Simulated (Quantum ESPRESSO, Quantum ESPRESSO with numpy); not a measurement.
Computed results, one entry a study.

```json
{"subject": "BaCaS2 (invented, CuAu-ordered zincblende type): polar coupling, polarons and model mobilities", "lattice_ang": [[4.7458, 0.0, 0.0], [0.0, 4.7458, 0.0], [0.0, 0.0, 6.5476]], "atoms": [["Ca", 0.0, 0.0, 0.0], ["Ba", 0.5, 0.5, 0.5], ["S", 0.0, 0.5, 0.2154], ["S", 0.5, 0.0, 0.7846]], "method": "DFT PBE, scalar-relativistic, plane waves, SG15 norm-conserving pseudopotentials", "program": "Quantum ESPRESSO 7.5 and Quantum ESPRESSO with numpy post-processing", "settings_of_one_run": "cutoff 60 Ry, 6×6×4 k-mesh, fixed occupations, acoustic sum rule “simple”, q direction (0, 0, 1)", "notes": "The structure was built from a prototype and need not be the compound’s stable phase. The continuum model cannot tell whether a carrier traps itself on a few atoms, as holes do in many halides and oxides. Two models stand side by side: the polaron model dresses the carrier and counts polar modes alone, while the relaxation-time model keeps the bare mass and adds acoustic and impurity scattering, so their mobilities need not agree. Hellwarth’s formula also reads low where kT is well under the phonon energy, by about 3kT/2ħω. These are closed-form models on parabolic, isotropic bands, good for trends. They leave out intervalley, optical deformation and piezoelectric scattering, so where polar coupling is weak the mobilities can be several times too high, for holes up to ten times. Semilocal functionals usually give gaps that are too small, and light masses that are too light along with them. Spin–orbit coupling is left out, which can shift and split bands of the heavier elements. The structure was built on a prototype and is not known to exist; its stability against other structures was not tested.", "results": {"electron_polaron": "α = 1.52, binding 55 meV, Hellwarth mobility (polar modes) 46 cm²/Vs at 300 K", "hole_polaron": "α = 3.06, binding 114 meV, Hellwarth mobility (polar modes) 4.28 cm²/Vs at 300 K", "electron_mobility_model_300_k_1e17_cm_minus3": "67.6 cm²/Vs"}}
```

Measured cost of this study's runs, whether or not they are used above (PBE, BaCaS2, 4 atoms, cutoff 60 Ry), on shared hosts:

| program | run | k-mesh | dense mesh | hardware | runs | wall time |
| --- | --- | --- | --- | --- | --- | --- |
| Quantum ESPRESSO's pw.x | SCF | 4×4×4 | – | 4 MPI ranks of Intel Xeon Platinum 8375C at 2.90GHz (Ice Lake) | 1 | 13 s |
| Quantum ESPRESSO's pw.x | cell relaxation | 6×6×4 | – | 4 MPI ranks of Intel Xeon Platinum 8375C at 2.90GHz (Ice Lake) | 1 | 6.5 min |
| Quantum ESPRESSO's pw.x | SCF | 6×6×4 | – | 4 MPI ranks of Intel Xeon Platinum 8375C at 2.90GHz (Ice Lake) | 1 | 29 s |
| Quantum ESPRESSO's pw.x | states at fixed density | 12×12×10 | 12×12×10 | 4 MPI ranks of Intel Xeon Platinum 8375C at 2.90GHz (Ice Lake) | 1 | 2.6 min |
| Quantum ESPRESSO's pw.x | bands at fixed density | – | – | 4 MPI ranks of Intel Xeon Platinum 8375C at 2.90GHz (Ice Lake) | 10 | 4.2 s to 4.5 min each |
| Quantum ESPRESSO's pw.x | relaxation of atoms | 4×4×4 | – | 4 MPI ranks of Intel Xeon Platinum 8375C at 2.90GHz (Ice Lake) | 6 | 54 to 99 s each |
| Quantum ESPRESSO's ph.x | phonons by linear response | 6×6×4 | – | 4 MPI ranks of Intel Xeon Platinum 8375C at 2.90GHz (Ice Lake) | 1 | 13 min |
| Quantum ESPRESSO's dynmat.x | zone-centre modes, IR and Raman | 6×6×4 | – | 1 thread of Intel Xeon Platinum 8375C at 2.90GHz (Ice Lake) | 3 | 0.56 to 0.59 s each |

Each time is that of one step. Some steps read the files of earlier runs, which need not all be listed here.

[Launcher and loader lines and one remark on files are left out of these logs.]

[Logs are printed without paths, hosts, clocks, repeated set-up lines and the standing remarks that a program may print on its own settings, such as how far it seeks lower states.]

[Hosts, paths, dates, database ids (printed as entryN), source tags and the programs' standing remarks are cut or masked in the printed files.]
